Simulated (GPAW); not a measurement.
## C/Ti(0001): work function by functional and basis

Aim: the work function of both faces of C/Ti(0001), and its spread over functionals and bases.

Method: GPAW, PAW setups; slab in vacuum, relaxation, in the first sound run; inputs show where later runs differ, in GPAW 26.7.0.

### Step 1. Starting point

The cell holds 5 atoms: 4 Ti and 1 C. Its edges and angles: a = 2.950 Å, b = 2.950 Å, c = 25.387 Å, α = 90.0°, β = 90.0°, γ = 60.0°. Vacuum lies along c.

### Step 2. Relaxing the atoms

The atoms are relaxed first, since the surface dipole, and with it the work function, follows the positions of the outer layers. The lowest 2 atoms are held at bulk positions and keep their forces.

Input file run.py:

```python
import json
import numpy as np
from ase import Atoms
from ase.constraints import FixAtoms
from ase.optimize import BFGS
from gpaw import GPAW, PW

slab = Atoms(
    ['Ti', 'Ti', 'Ti', 'Ti', 'C'],
    positions=[
        [2.95000, 1.70318, 8.00000],
        [0.00000, 0.00000, 10.34230],
        [2.95000, 1.70318, 12.68460],
        [0.00000, 0.00000, 15.02690],
        [0.00000, 0.00000, 17.38690]],
    cell=[[2.95, 0.0, 0.0], [1.475, 2.55477, 0.0], [0.0, 0.0, 25.3869]],
    pbc=[True, True, False])

slab.calc = GPAW(mode=PW(500), xc='PBE', kpts={'size': (12, 12, 1), 'gamma': True},
                 occupations={'name': 'fermi-dirac', 'width': 0.1}, nbands='160%',
                 convergence={'density': 1e-05}, maxiter=200,
                 poissonsolver={'dipolelayer': 'xy'},
                 symmetry={'tolerance': 1e-3, 'extra_ids': [1, 1, 0, 0, 0]}, txt='slab.txt')
result = {}
slab.set_constraint(FixAtoms([0, 1]))
path = []
opt = BFGS(slab, maxstep=0.2)
opt.attach(lambda: path.append((slab.get_potential_energy(), slab.positions.tolist(), slab.get_forces().tolist())))
result['relaxed'] = bool(opt.run(fmax=0.03, steps=40))
result['path'] = path
energy = slab.get_potential_energy()
fermi = slab.calc.get_fermi_level()
v = slab.calc.get_electrostatic_potential().mean((0, 1)) - fermi
n = slab.calc.get_pseudo_density().mean((0, 1))
L = slab.cell[2, 2]
z = np.arange(len(v)) * L / len(v)
low, high = slab.positions[:, 2].min(), slab.positions[:, 2].max()
below, above = np.interp([low - 5.8, high + 5.8], z, v)
slopes = [np.interp(x, z, np.gradient(v, z)) for x in (low - 5.8, high + 5.8)]
eps = np.array([[slab.calc.get_eigenvalues(k, s) for k in range(len(slab.calc.get_ibz_k_points()))]
                for s in range(slab.calc.get_number_of_spins())]) - fermi
top, bottom = eps[eps < 0].max(), eps[eps > 0].min()
dipole = slab.get_dipole_moment()[2]
print(f'energy {energy:.4f} eV, Fermi level {fermi:.4f} eV, dipole {dipole:.5f} e A')
print(f'potential 5.8 A off the faces, from the Fermi level: lower {below:.4f} eV, upper {above:.4f} eV')
print(f'slope of the potential there: lower {slopes[0]:.5f}, upper {slopes[1]:.5f} eV/A')
print(f'nearest levels on the mesh: {top:.4f} and {bottom:.4f} eV')
print('magnetic moment', round(slab.get_magnetic_moment(), 3))
result.update(energy=energy, fermi=fermi, dipole=dipole, below=below, above=above, slopes=slopes, edges=[top, bottom],
              z=z.tolist(), v=v.tolist(), n=n.tolist(), positions=slab.positions.tolist(),
              forces=slab.get_forces(apply_constraint=False).tolist(), moments=slab.get_magnetic_moments().tolist())
json.dump(result, open('result.json', 'w'))
```

The run is started by

```
OMP_NUM_THREADS=1 OPENBLAS_NUM_THREADS=1 python run.py
```

The program printed:

```text
Step          Energy          fmax
BFGS:    0      -29.238452        2.099369
BFGS:    1      -29.350229        2.030356
BFGS:    2      -29.704150        1.130616
BFGS:    3      -29.718614        0.705278
BFGS:    4      -29.733116        0.362817
BFGS:    5      -29.739358        0.385120
BFGS:    6      -29.751187        0.521926
BFGS:    7      -29.763326        0.404875
BFGS:    8      -29.766873        0.172253
BFGS:    9      -29.767844        0.138707
BFGS:   10      -29.768686        0.145716
BFGS:   11      -29.770924        0.236677
BFGS:   12      -29.775478        0.333100
BFGS:   13      -29.781276        0.344054
BFGS:   14      -29.786329        0.214586
BFGS:   15      -29.788232        0.050784
BFGS:   16      -29.788363        0.001179
energy -29.6524 eV, Fermi level -0.0433 eV, dipole -0.11139 e A
potential 5.8 A off the faces, from the Fermi level: lower 4.4345 eV, upper 7.1115 eV
slope of the potential there: lower -0.00016, upper -0.00019 eV/A
nearest levels on the mesh: -0.0091 and 0.0106 eV
magnetic moment 0.0
```

Wall time 66 min (1 thread of Arm Neoverse N1, shared host); peak memory 0.27 GiB.

Relaxation path:

| step | energy less that of the first step (eV) | largest force (eV/Å) |
| --- | --- | --- |
| 1 | 0.0000 | 2.0994 |
| 2 | -0.1117 | 2.0304 |
| 3 | -0.4603 | 1.1306 |
| 4 | -0.4777 | 0.7053 |
| 5 | -0.4913 | 0.3628 |
| 6 | -0.4970 | 0.3851 |
| 7 | -0.5082 | 0.5219 |
| 8 | -0.5200 | 0.4049 |
| 9 | -0.5237 | 0.1723 |
| 10 | -0.5249 | 0.1387 |
| 11 | -0.5259 | 0.1457 |
| 12 | -0.5285 | 0.2367 |
| 13 | -0.5337 | 0.3331 |
| 14 | -0.5401 | 0.3441 |
| 15 | -0.5454 | 0.2146 |
| 16 | -0.5470 | 0.0508 |
| 17 | -0.5469 | 0.0012 |

The atoms that moved most (Å):

| atom | dx | dy | dz | length |
| --- | --- | --- | --- | --- |
| C5 | 0.000 | 0.000 | -0.432 | 0.432 |
| Ti4 | 0.000 | 0.000 | -0.042 | 0.042 |
| Ti3 | 0.000 | 0.000 | -0.006 | 0.006 |

Final coordinates:

```
Ti C
1.0
     2.95000    0.00000    0.00000
     1.47500    2.55477    0.00000
     0.00000    0.00000   25.38690
Ti C
4 1
Direct
  0.66667 0.66667 0.31512
  0.00000 0.00000 0.40739
  0.66667 0.66667 0.49942
  0.00000 0.00000 0.59027
  0.00000 0.00000 0.66786
```

Numbers from this step:

| Quantity | Value |
| --- | --- |
| dipole along the normal | -0.1114 e·Å |
| levels nearest the Fermi level on the mesh | -0.009081, 0.01058 eV from the Fermi level |
| upper work function | 7.111 eV |
| lower work function | 4.434 eV |

The electrostatic potential energy of an electron (without an applied field's), less the Fermi level, planar mean oscillates, so the rows of the table below give means over windows of 2.35 Å about each position, cut where the curve ends. Its maxima inside the range that stand out by 2 % of the span (Å: eV): 9.2: -0.187, 11.5: -0.394, 13.8: -0.480, 16.2: 1.49, 23.9: 7.11. Its minima: 8.0: -19.7, 10.3: -19.4, 12.7: -19.4, 15.0: -19.4, 16.9: -9.64.

Table of electrostatic potential energy of an electron (without an applied field's), less the Fermi level, planar mean by z; means over each step:

| z (Å) | electrostatic potential energy of an electron (without an applied field's), less the Fermi level, planar mean (eV) |
| --- | --- |
| 1.18 | 4.54 |
| 3.53 | 4.43 |
| 5.88 | 3.25 |
| 8.23 | -8.40 |
| 10.58 | -8.25 |
| 12.93 | -8.30 |
| 15.28 | -7.75 |
| 17.63 | 1.14 |
| 19.98 | 7.10 |
| 22.33 | 7.11 |
| 24.68 | 7.03 |

The pseudo valence density, planar mean oscillates, so the rows of the table below give means over windows of 2.26 Å about each position, cut where the curve ends. Its maxima inside the range that stand out by 2 % of the span (Å: e/Å³): 8.1: 1.57, 10.3: 1.62, 12.6: 1.58, 15.0: 1.59, 16.7: 0.391. Its minima: 9.2: 0.191, 11.5: 0.190, 13.7: 0.197, 16.0: 0.216.

The pseudo valence density, planar mean by z; means over each step:

z (Å), pseudo valence density, planar mean (e/Å³) and a bar:
```
     3.39       0.00 
     5.65       0.02 #
     7.91       0.68 #############################
    10.17       0.70 ##############################
    12.43       0.70 ##############################
    14.69       0.69 ##############################
    16.95       0.27 ###########
    19.21       0.01 
    21.47       0.00
```

The relaxation lowered the energy of the cell by 0.547 eV (energies extrapolated to zero smearing; the optimiser's log prints free energies). The largest force left on a free atom is 0.0012 eV/Å.

### Step 3. The slab's potential

With the geometry fixed, the planar mean of the potential gives the vacuum level on each side.

This step: GPAW, PAW setups; slab in vacuum (GPAW 26.7.0).

Edit run.py of step 2 so:

```diff
@@ -3,4 +3,2 @@
 from ase import Atoms
-from ase.constraints import FixAtoms
-from ase.optimize import BFGS
 from gpaw import GPAW, PW
@@ -12,5 +10,5 @@
         [0.00000, 0.00000, 10.34230],
-        [2.95000, 1.70318, 12.68460],
-        [0.00000, 0.00000, 15.02690],
-        [0.00000, 0.00000, 17.38690]],
+        [2.95000, 1.70318, 12.67861],
+        [-0.00000, 0.00000, 14.98501],
+        [-0.00000, 0.00000, 16.95482]],
     cell=[[2.95, 0.0, 0.0], [1.475, 2.55477, 0.0], [0.0, 0.0, 25.3869]],
@@ -22,10 +20,4 @@
                  poissonsolver={'dipolelayer': 'xy'},
-                 symmetry={'tolerance': 1e-3, 'extra_ids': [1, 1, 0, 0, 0]}, txt='slab.txt')
+                 symmetry={'tolerance': 1e-3}, txt='slab.txt')
 result = {}
-slab.set_constraint(FixAtoms([0, 1]))
-path = []
-opt = BFGS(slab, maxstep=0.2)
-opt.attach(lambda: path.append((slab.get_potential_energy(), slab.positions.tolist(), slab.get_forces().tolist())))
-result['relaxed'] = bool(opt.run(fmax=0.03, steps=40))
-result['path'] = path
 energy = slab.get_potential_energy()
```

The program printed:

```text
energy -29.6524 eV, Fermi level -0.0433 eV, dipole -0.11138 e A
potential 5.8 A off the faces, from the Fermi level: lower 4.4347 eV, upper 7.1113 eV
slope of the potential there: lower -0.00016, upper -0.00019 eV/A
nearest levels on the mesh: -0.0091 and 0.0105 eV
magnetic moment 0.0
```

Wall time 4.2 min (1 thread); peak memory 0.27 GiB.

This step gave:

| Quantity | Value |
| --- | --- |
| levels nearest the Fermi level on the mesh | -0.009149, 0.01051 eV from the Fermi level |
| lower work function | 4.435 eV |

The electrostatic potential energy of an electron (without an applied field's), less the Fermi level, planar mean oscillates, so the rows of the table below give means over windows of 2.35 Å about each position, cut where the curve ends. Its maxima inside the range that stand out by 2 % of the span (Å: eV): 9.2: -0.187, 11.5: -0.394, 13.8: -0.480, 16.2: 1.49, 23.5: 7.11. Its minima: 8.0: -19.7, 10.3: -19.4, 12.7: -19.4, 15.0: -19.4, 16.9: -9.64.

The electrostatic potential energy of an electron (without an applied field's), less the Fermi level, planar mean by z; means over each step:

(Unchanged from step 2.)

Pseudo valence density, planar mean against z:

| z (Å) | pseudo valence density, planar mean (e/Å³) |
| --- | --- |
| 3.5 | 7.0e-5 |
| 4.0 | 2.2e-4 |
| 4.5 | 6.6e-4 |
| 5.0 | 0.00202 |
| 5.5 | 0.00597 |
| 6.0 | 0.0166 |
| 6.5 | 0.0424 |
| 7.0 | 0.117 |
| 7.5 | 0.608 |
| 8.0 | 1.56 |
| 8.5 | 0.633 |
| 9.0 | 0.206 |
| 9.5 | 0.258 |
| 10.0 | 0.980 |
| 10.5 | 1.42 |
| 11.0 | 0.400 |
| 11.5 | 0.191 |
| 12.0 | 0.372 |
| 12.5 | 1.37 |
| 13.0 | 1.04 |
| 13.5 | 0.265 |
| 14.0 | 0.216 |
| 14.5 | 0.662 |
| 15.0 | 1.57 |
| 15.5 | 0.577 |
| 16.0 | 0.219 |
| 16.5 | 0.347 |
| 17.0 | 0.368 |
| 17.5 | 0.240 |
| 18.0 | 0.0624 |
| 18.5 | 0.0131 |
| 19.0 | 0.00264 |
| 19.5 | 5.8e-4 |
| 20.0 | 1.2e-4 |

Force by atom:

| atom | x (eV/Å) | y (eV/Å) | z (eV/Å) | size |
| --- | --- | --- | --- | --- |
| Ti1 | 0.000 | 0.000 | 0.518 | 0.518 |
| Ti2 | 0.000 | 0.000 | -0.524 | 0.524 |
| Ti3 | 0.000 | 0.000 | 0.000 | 0.000 |
| Ti4 | 0.000 | 0.000 | 0.001 | 0.001 |
| C5 | 0.000 | 0.000 | -0.001 | 0.001 |

The potential is flat to 1.9e-4 eV/Å where it is read, so the vacuum is wide enough.

### Step 4. Self-consistent run: xc = "RPBE"

The same geometry under RPBE, to see how far the functional moves the levels against the vacuum.

Edit run.py of step 3 so:

```diff
@@ -16,3 +16,3 @@
 
-slab.calc = GPAW(mode=PW(500), xc='PBE', kpts={'size': (12, 12, 1), 'gamma': True},
+slab.calc = GPAW(mode=PW(500), xc='RPBE', kpts={'size': (12, 12, 1), 'gamma': True},
                  occupations={'name': 'fermi-dirac', 'width': 0.1}, nbands='160%',
```

The program printed:

```text
energy -27.8855 eV, Fermi level 0.0632 eV, dipole -0.11189 e A
potential 5.8 A off the faces, from the Fermi level: lower 4.3249 eV, upper 7.0138 eV
slope of the potential there: lower -0.00020, upper -0.00019 eV/A
nearest levels on the mesh: -0.0132 and 0.0064 eV
magnetic moment 0.0
```

The job ended after 4.1 min (1 thread; peak memory 0.27 GiB).

This step gave:

- dipole along the normal: -0.1119 e·Å
- levels nearest the Fermi level on the mesh: -0.01320, 0.006401 eV from the Fermi level
- upper work function: 7.014 eV
- lower work function: 4.325 eV

The electrostatic potential energy of an electron (without an applied field's), less the Fermi level, planar mean oscillates, so the rows of the table below give means over windows of 2.35 Å about each position, cut where the curve ends. Its maxima inside the range that stand out by 2 % of the span (Å: eV): 9.2: -0.293, 11.5: -0.502, 13.8: -0.589, 16.2: 1.38, 23.5: 7.01. Its minima: 8.0: -19.8, 10.3: -19.6, 12.7: -19.5, 15.0: -19.5, 16.9: -9.76.

The electrostatic potential energy of an electron (without an applied field's), less the Fermi level, planar mean by z; means over each step:

| z (Å) | electrostatic potential energy of an electron (without an applied field's), less the Fermi level, planar mean (eV) |
| --- | --- |
| 1.18 | 4.43 |
| 3.53 | 4.32 |
| 5.88 | 3.14 |
| 8.23 | -8.51 |
| 10.58 | -8.36 |
| 12.93 | -8.41 |
| 15.28 | -7.86 |
| 17.63 | 1.04 |
| 19.98 | 7.00 |
| 22.33 | 7.01 |
| 24.68 | 6.93 |

The pseudo valence density, planar mean oscillates, so the rows of the table below give means over windows of 2.26 Å about each position, cut where the curve ends. Its maxima inside the range that stand out by 2 % of the span (Å: e/Å³): 8.1: 1.57, 10.3: 1.62, 12.6: 1.58, 15.0: 1.59, 16.7: 0.390. Its minima: 9.2: 0.192, 11.5: 0.190, 13.7: 0.197, 16.0: 0.217.

The pseudo valence density, planar mean by z; means over each step:

z (Å), pseudo valence density, planar mean (e/Å³) and a bar:
```
     3.39       0.00 
     5.65       0.02 #
     7.91       0.68 #############################
    10.17       0.70 ##############################
    12.43       0.70 ##############################
    14.69       0.69 ##############################
    16.95       0.27 ###########
    19.21       0.01 
    21.47       0.00
```

Force by atom:

| atom | x (eV/Å) | y (eV/Å) | z (eV/Å) | size |
| --- | --- | --- | --- | --- |
| Ti1 | 0.000 | 0.000 | 0.366 | 0.366 |
| Ti2 | 0.000 | 0.000 | -0.518 | 0.518 |
| Ti3 | 0.000 | 0.000 | -0.005 | 0.005 |
| Ti4 | 0.000 | 0.000 | -0.044 | 0.044 |
| C5 | 0.000 | 0.000 | 0.200 | 0.200 |

The upper face's work function is 7.014 eV, against 7.111 eV in the first plane-wave PBE run at this geometry.

### Step 5. OptPBE vdW: xc = "optPBE-vdW"

The same geometry under optPBE-vdW, to see how far the functional moves the levels against the vacuum (the van der Waals functionals take revPBE setups).

Edit run.py of step 4 so:

```diff
@@ -16,3 +16,3 @@
 
-slab.calc = GPAW(mode=PW(500), xc='RPBE', kpts={'size': (12, 12, 1), 'gamma': True},
+slab.calc = GPAW(mode=PW(500), xc='optPBE-vdW', kpts={'size': (12, 12, 1), 'gamma': True},
                  occupations={'name': 'fermi-dirac', 'width': 0.1}, nbands='160%',
```

The program printed:

```text
energy -61.2970 eV, Fermi level -0.1702 eV, dipole -0.11528 e A
potential 5.8 A off the faces, from the Fermi level: lower 4.5784 eV, upper 7.3486 eV
slope of the potential there: lower -0.00036, upper -0.00020 eV/A
nearest levels on the mesh: -0.0194 and 0.0004 eV
magnetic moment 0.0
```

Elapsed: 5.1 min, on 1 thread; peak memory 0.44 GiB.

This step gave:

| Property | Result |
| --- | --- |
| dipole along the normal | -0.1153 e·Å |
| levels nearest the Fermi level on the mesh | -0.01940, 4.41e-4 eV from the Fermi level |
| upper work function | 7.349 eV |
| lower work function | 4.578 eV |

The upper face's work function is 7.349 eV, against 7.111 eV in the first plane-wave PBE run at this geometry.

### Step 6. Self-consistent run: xc = "LDA"

The same geometry under LDA, to see how far the functional moves the levels against the vacuum.

Edit run.py of step 5 so:

```diff
@@ -16,3 +16,3 @@
 
-slab.calc = GPAW(mode=PW(500), xc='optPBE-vdW', kpts={'size': (12, 12, 1), 'gamma': True},
+slab.calc = GPAW(mode=PW(500), xc='LDA', kpts={'size': (12, 12, 1), 'gamma': True},
                  occupations={'name': 'fermi-dirac', 'width': 0.1}, nbands='160%',
```

The program printed:

```text
energy -33.0105 eV, Fermi level -0.2806 eV, dipole -0.11253 e A
potential 5.8 A off the faces, from the Fermi level: lower 4.6147 eV, upper 7.3189 eV
slope of the potential there: lower -0.00011, upper -0.00020 eV/A
nearest levels on the mesh: -0.0312 and 0.0006 eV
magnetic moment 0.0
```

Elapsed: 3.7 min, on 1 thread; peak memory 0.27 GiB.

Numbers from this step:

| Item | Value |
| --- | --- |
| dipole along the normal | -0.1125 e·Å |
| levels nearest the Fermi level on the mesh | -0.03123, 5.77e-4 eV from the Fermi level |
| upper work function | 7.319 eV |
| lower work function | 4.615 eV |

The upper face's work function is 7.319 eV, against 7.111 eV in the first plane-wave PBE run at this geometry.

### Step 7. Self-consistent run: xc = "vdW-DF2"

The same geometry under vdW-DF2, to see how far the functional moves the levels against the vacuum (the van der Waals functionals take revPBE setups).

Edit run.py of step 6 so:

```diff
@@ -16,3 +16,3 @@
 
-slab.calc = GPAW(mode=PW(500), xc='LDA', kpts={'size': (12, 12, 1), 'gamma': True},
+slab.calc = GPAW(mode=PW(500), xc='vdW-DF2', kpts={'size': (12, 12, 1), 'gamma': True},
                  occupations={'name': 'fermi-dirac', 'width': 0.1}, nbands='160%',
```

The program printed:

```text
energy -198.0269 eV, Fermi level -0.2583 eV, dipole -0.12287 e A
potential 5.8 A off the faces, from the Fermi level: lower 4.6475 eV, upper 7.6002 eV
slope of the potential there: lower -0.00059, upper -0.00020 eV/A
nearest levels on the mesh: -0.0069 and 0.0248 eV
magnetic moment 0.0
```

It took 4.8 min on 1 thread; peak memory 0.44 GiB.

This step gave:

```yaml
dipole_along_the_normal: -0.1229 e·Å
levels_nearest_the_fermi_level_on_the_mesh: -0.006933, 0.02483 eV from the Fermi level
upper_work_function: 7.600 eV
lower_work_function: 4.647 eV
```

The upper face's work function is 7.600 eV, against 7.111 eV in the first plane-wave PBE run at this geometry.

### Step 8. Self-consistent run: xc = "revPBE"

The same geometry under revPBE, to see how far the functional moves the levels against the vacuum.

Edit run.py of step 7 so:

```diff
@@ -16,3 +16,3 @@
 
-slab.calc = GPAW(mode=PW(500), xc='vdW-DF2', kpts={'size': (12, 12, 1), 'gamma': True},
+slab.calc = GPAW(mode=PW(500), xc='revPBE', kpts={'size': (12, 12, 1), 'gamma': True},
                  occupations={'name': 'fermi-dirac', 'width': 0.1}, nbands='160%',
```

The program printed:

```text
energy -28.1844 eV, Fermi level 0.0468 eV, dipole -0.11145 e A
potential 5.8 A off the faces, from the Fermi level: lower 4.3351 eV, upper 7.0135 eV
slope of the potential there: lower -0.00019, upper -0.00019 eV/A
nearest levels on the mesh: -0.0125 and 0.0070 eV
magnetic moment 0.0
```

Run time: 4 min. Hardware: 1 thread; peak memory 0.27 GiB.

Numbers from this step:

* dipole along the normal: -0.1115 e·Å
* levels nearest the Fermi level on the mesh: -0.01255, 0.006980 eV from the Fermi level
* upper work function: 7.014 eV
* lower work function: 4.335 eV

The electrostatic potential energy of an electron (without an applied field's), less the Fermi level, planar mean oscillates, so the rows of the table below give means over windows of 2.35 Å about each position, cut where the curve ends. Its maxima inside the range that stand out by 2 % of the span (Å: eV): 9.2: -0.265, 11.5: -0.473, 13.8: -0.560, 16.2: 1.41, 23.9: 7.01. Its minima: 8.0: -19.7, 10.3: -19.5, 12.7: -19.5, 15.0: -19.4, 16.9: -9.73.

The electrostatic potential energy of an electron (without an applied field's), less the Fermi level, planar mean by z; means over each step:

z (Å), electrostatic potential energy of an electron (without an applied field's), less the Fermi level, planar mean (eV) and a bar from the least value:
```
     1.18        4.4 #########################
     3.53        4.3 #########################
     5.88        3.2 #######################
     8.23       -8.5 
    10.58       -8.3 
    12.93       -8.4 
    15.28       -7.8 #
    17.63        1.1 ##################
    19.98        7.0 ##############################
    22.33        7.0 ##############################
    24.68        6.9 ##############################
```

The upper face's work function is 7.014 eV, against 7.111 eV in the first plane-wave PBE run at this geometry.

[end of part 1 of 2]

[Logs are printed without paths, hosts, clocks, repeated set-up lines and the standing remarks that a program may print on its own settings, such as how far it seeks lower states.]

[Hosts, paths, dates, database ids (printed as entryN), source tags and the programs' standing remarks are cut or masked in the printed files.]
